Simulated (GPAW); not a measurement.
# Work function of Bi2Te2S quintuple layer monolayer at several levels, part 2 of 2

Wanted: work functions and dipole of Bi2Te2S quintuple layer monolayer, with the cost of each level. Where a layer proves gapped, the work function hangs on where the smearing puts the Fermi level, and the band edges take its place.

GPAW 26.7.0; GPAW, PAW setups; layer in a repeated cell with vacuum, relaxation of atoms and in-plane cell (the session's first sound run).

So far, upper work function (eV): step 3 (the slab's potential, PBE, GPAW) 4.97; step 4 (GPAW, PAW setups) 5.15; step 5 (RPBE) 4.86; step 6 (LDA) 5.24; step 7 (revPBE) 4.86.

### Step 8. Self-consistent run: xc = "vdW-DF2"

The same geometry under vdW-DF2, to see how far the functional moves the levels against the vacuum (the van der Waals functionals take revPBE setups).

run.py

```python
import json
import numpy as np
from ase import Atoms
from gpaw import GPAW, PW

slab = Atoms(
    ['Te', 'Bi', 'S', 'Bi', 'Te'],
    positions=[
        [0.00000, 2.47366, 7.00000],
        [2.14225, 1.23683, 8.78533],
        [0.00000, 0.00000, 10.54106],
        [-0.00000, 2.47366, 12.29678],
        [2.14225, 1.23683, 14.08211]],
    cell=[[4.2845, -0.0, 0.0], [-2.14225, 3.71048, 0.0], [0.0, 0.0, 21.0821]],
    pbc=[True, True, False])

slab.calc = GPAW(mode=PW(400), xc='vdW-DF2', kpts={'size': (9, 9, 1), 'gamma': True},
                 occupations={'name': 'fermi-dirac', 'width': 0.05}, nbands='160%',
                 convergence={'density': 1e-05}, maxiter=200,
                 poissonsolver={'dipolelayer': 'xy'},
                 symmetry={'tolerance': 1e-3}, txt='slab.txt')
result = {}
energy = slab.get_potential_energy()
fermi = slab.calc.get_fermi_level()
v = slab.calc.get_electrostatic_potential().mean((0, 1)) - fermi
n = slab.calc.get_pseudo_density().mean((0, 1))
L = slab.cell[2, 2]
z = np.arange(len(v)) * L / len(v)
low, high = slab.positions[:, 2].min(), slab.positions[:, 2].max()
below, above = np.interp([low - 4.8, high + 4.8], z, v)
slopes = [np.interp(x, z, np.gradient(v, z)) for x in (low - 4.8, high + 4.8)]
eps = np.array([[slab.calc.get_eigenvalues(k, s) for k in range(len(slab.calc.get_ibz_k_points()))]
                for s in range(slab.calc.get_number_of_spins())]) - fermi
top, bottom = eps[eps < 0].max(), eps[eps > 0].min()
dipole = slab.get_dipole_moment()[2]
print(f'energy {energy:.4f} eV, Fermi level {fermi:.4f} eV, dipole {dipole:.5f} e A')
print(f'potential 4.8 A off the faces, from the Fermi level: lower {below:.4f} eV, upper {above:.4f} eV')
print(f'slope of the potential there: lower {slopes[0]:.5f}, upper {slopes[1]:.5f} eV/A')
print(f'nearest levels on the mesh: {top:.4f} and {bottom:.4f} eV')
print('magnetic moment', round(slab.get_magnetic_moment(), 3))
result.update(energy=energy, fermi=fermi, dipole=dipole, below=below, above=above, slopes=slopes, edges=[top, bottom],
              z=z.tolist(), v=v.tolist(), n=n.tolist(), positions=slab.positions.tolist(),
              forces=slab.get_forces(apply_constraint=False).tolist(), moments=slab.get_magnetic_moments().tolist())
json.dump(result, open('result.json', 'w'))
```

On the command line:

```sh
OMP_NUM_THREADS=1 OPENBLAS_NUM_THREADS=1 python run.py
```

Wall time 52 s (1 thread of Intel Xeon at 2.60GHz (Ice Lake), shared host); peak memory 0.46 GiB.

Numbers from this step:

| Item | Value |
| --- | --- |
| levels nearest the Fermi level on the mesh | -0.5757, 0.4330 eV from the Fermi level |
| upper work function | 5.276 eV |
| lower work function | 5.279 eV |
| upper ionisation energy | 5.852 eV |

The highest filled level lies 0.576 eV under the Fermi level, so the ionisation energy from the upper face is 5.276 + 0.576 = 5.852 eV, against 5.534 eV in the base run.

### Step 9. Real-space grid: mode = "fd"

A real-space grid is a second complete basis, so it checks the plane-wave result.

Edit run.py of step 8 so:

```diff
@@ -3,3 +3,3 @@
 from ase import Atoms
-from gpaw import GPAW, PW
+from gpaw import GPAW
 
@@ -16,3 +16,3 @@
 
-slab.calc = GPAW(mode=PW(400), xc='vdW-DF2', kpts={'size': (9, 9, 1), 'gamma': True},
+slab.calc = GPAW(mode='fd', h=0.18, xc='PBE', kpts={'size': (9, 9, 1), 'gamma': True},
                  occupations={'name': 'fermi-dirac', 'width': 0.05}, nbands='160%',
```

Wall time 3.6 min (1 thread); peak memory 0.79 GiB.

Numbers from this step:

```
dipole along the normal                    : 3.36e-4 e·Å
levels nearest the Fermi level on the mesh : -0.5658, 0.4150 eV from the Fermi level
upper work function                        : 4.968 eV
lower work function                        : 4.971 eV
upper ionisation energy                    : 5.534 eV
```

The electrostatic potential energy of an electron (without an applied field's), less the Fermi level, planar mean by z:

| z (Å) | electrostatic potential energy of an electron (without an applied field's), less the Fermi level, planar mean (eV) |
| --- | --- |
| 0.0 | 4.97 |
| 0.5 | 4.97 |
| 1.0 | 4.97 |
| 1.5 | 4.97 |
| 2.0 | 4.97 |
| 2.5 | 4.97 |
| 3.0 | 4.97 |
| 3.5 | 4.97 |
| 4.0 | 4.96 |
| 4.5 | 4.93 |
| 5.0 | 4.80 |
| 5.5 | 4.28 |
| 6.0 | 2.25 |
| 6.5 | -4.56 |
| 7.0 | -12.7 |
| 7.5 | -6.20 |
| 8.0 | -3.52 |
| 8.5 | -10.8 |
| 9.0 | -11.7 |
| 9.5 | -2.86 |
| 10.0 | -1.76 |
| 10.5 | -8.63 |
| 11.0 | -2.62 |
| 11.5 | -1.98 |
| 12.0 | -10.3 |
| 12.5 | -12.1 |
| 13.0 | -4.17 |
| 13.5 | -5.03 |
| 14.0 | -12.5 |
| 14.5 | -6.29 |
| 15.0 | 1.58 |
| 15.5 | 4.10 |
| 16.0 | 4.76 |
| 16.5 | 4.92 |
| 17.0 | 4.96 |
| 17.5 | 4.97 |
| 18.0 | 4.97 |
| 18.5 | 4.97 |
| 19.0 | 4.97 |
| 19.5 | 4.97 |
| 20.0 | 4.97 |
| 20.5 | 4.97 |

The highest filled level lies 0.566 eV under the Fermi level, so the ionisation energy from the upper face is 4.968 + 0.566 = 5.534 eV, against 5.534 eV in the base run.

### Step 10. Atomic orbitals: mode = "lcao"

Atom-centred orbitals end a few angstrom from the surface, which tests how much the density's tail matters.

Edit run.py of step 9 so:

```diff
@@ -16,4 +16,4 @@
 
-slab.calc = GPAW(mode='fd', h=0.18, xc='PBE', kpts={'size': (9, 9, 1), 'gamma': True},
-                 occupations={'name': 'fermi-dirac', 'width': 0.05}, nbands='160%',
+slab.calc = GPAW(mode='lcao', basis='dzp', h=0.18, xc='PBE', kpts={'size': (9, 9, 1), 'gamma': True},
+                 occupations={'name': 'fermi-dirac', 'width': 0.05}, nbands='120%',
                  convergence={'density': 1e-05}, maxiter=200,
```

Wall time 48 s (1 thread); peak memory 0.34 GiB.

Numbers from this step:

```yaml
levels_nearest_the_fermi_level_on_the_mesh: -0.6041, 0.4539 eV from the Fermi level
upper_work_function: 4.770 eV
lower_work_function: 4.772 eV
upper_ionisation_energy: 5.374 eV
```

The highest filled level lies 0.604 eV under the Fermi level, so the ionisation energy from the upper face is 4.770 + 0.604 = 5.374 eV, against 5.534 eV in the base run.

### Step 11. Cost and result by level

Times are for 1 thread of Intel Xeon at 2.60GHz (Ice Lake), shared host. The series side by side:

| no. | run | upper ionisation energy (eV) | time | memory (GiB) |
| --- | --- | --- | --- | --- |
| 1 | pw | 5.534 | 38 s | 0.26 |
| 2 | optPBE vdW | 5.732 | 65 s | 0.46 |
| 3 | RPBE | 5.451 | 38 s | 0.26 |
| 4 | LDA | 5.763 | 37 s | 0.26 |
| 5 | revPBE | 5.449 | 38 s | 0.26 |
| 6 | vdW DF2 | 5.852 | 52 s | 0.46 |
| 7 | fd | 5.534 | 3.6 min | 0.79 |
| 8 | lcao | 5.374 | 48 s | 0.34 |

### Step 12. Side by side

Results and costs are gathered.

This step: comparison of work functions, dipole and cost (GPAW 26.7.0).

Ladder, by row:

| step | code | work function, upper (eV) | work function, lower (eV) | dipole (e Å) | wall time (s) | peak memory (GiB) | threads |
| --- | --- | --- | --- | --- | --- | --- | --- |
| pw | GPAW | 4.968 | 4.97 | -2.50e-4 | 37.6 | 0.26 | 1 |
| optPBE-vdW | GPAW | 5.151 | 5.153 | -2.48e-4 | 64.59 | 0.46 | 1 |
| RPBE | GPAW | 4.855 | 4.858 | -2.47e-4 | 37.72 | 0.26 | 1 |
| LDA | GPAW | 5.245 | 5.248 | -2.59e-4 | 36.59 | 0.26 | 1 |
| revPBE | GPAW | 4.86 | 4.863 | -2.48e-4 | 38.33 | 0.26 | 1 |
| vdW-DF2 | GPAW | 5.276 | 5.279 | -2.48e-4 | 51.74 | 0.46 | 1 |
| fd | GPAW | 4.968 | 4.971 | 3.36e-4 | 217 | 0.79 | 1 |
| lcao | GPAW | 4.77 | 4.772 | 3.36e-4 | 47.6 | 0.34 | 1 |

### Step 13. A changed run

One more run, with changed settings.

This step: GPAW, PAW setups; slab in vacuum (GPAW 26.7.0).

Edit run.py of step 10 so:

```diff
@@ -3,3 +3,3 @@
 from ase import Atoms
-from gpaw import GPAW
+from gpaw import GPAW, PW
 
@@ -16,5 +16,5 @@
 
-slab.calc = GPAW(mode='lcao', basis='dzp', h=0.18, xc='PBE', kpts={'size': (9, 9, 1), 'gamma': True},
-                 occupations={'name': 'fermi-dirac', 'width': 0.05}, nbands='120%',
-                 convergence={'density': 1e-05}, maxiter=200,
+slab.calc = GPAW(mode=PW(400), xc='PBE', kpts={'size': (9, 9, 1), 'gamma': True},
+                 occupations={'name': 'fermi-dirac', 'width': 1.0}, nbands='160%',
+                 convergence={'density': 1e-05}, maxiter=100,
                  poissonsolver={'dipolelayer': 'xy'},
```

Elapsed: 53 s, on 1 thread; peak memory 0.26 GiB.

The run finished. A setting was moved off its sound value on purpose, so it serves as a test and not as the result.

The fault put into the input: a smearing of electronvolts (width = 1.0).

### Step 14. Results

| Quantity | Value |
| --- | --- |
| work function, both faces (Fermi level placed in the gap by the smearing) | 4.97 eV |
| ionisation energy from the upper face (highest filled level on the mesh) | 5.53 eV |
| electron affinity from the upper face (lowest empty Kohn-Sham level on the mesh) | 4.55 eV |
| dipole along the normal | -2.5e-4 e Å, near the numerical noise |

In words: With plane waves and PBE the ionisation energy from the upper face is 5.53 eV and the Kohn-Sham electron affinity 4.55 eV. The levels nearest the Fermi level on the mesh lie 0.981 eV apart, so the slab is gapped there: the smearing puts the Fermi level inside the gap, and from either face the ionisation energy is the work function plus 0.57 eV. Both are Kohn-Sham levels on the mesh, and semilocal gaps are too small, so the affinity tends to come out too large and the ionisation energy too small. Work functions of a gapped slab move with the place of the Fermi level in the gap; over the runs without a planted fault the highest filled level on the mesh lies 5.37 (lcao) to 5.85 eV (vdW-DF2) under the upper vacuum level. With elements this heavy, spin-orbit coupling can move band edges by tenths of an eV. The small printed dipole stands for a step of 2.8 meV from the lower to the upper face, and the probes find -2.6 meV; values this small are near the numerical noise of both. The layer's cell and atoms come from the relaxation; spin-orbit coupling and temperature are left out.

[Logs are printed without paths, hosts, clocks, repeated set-up lines and the standing remarks that a program may print on its own settings, such as how far it seeks lower states.]

[Hosts, paths, dates, database ids (printed as entryN), source tags and the programs' standing remarks are cut or masked in the printed files.]
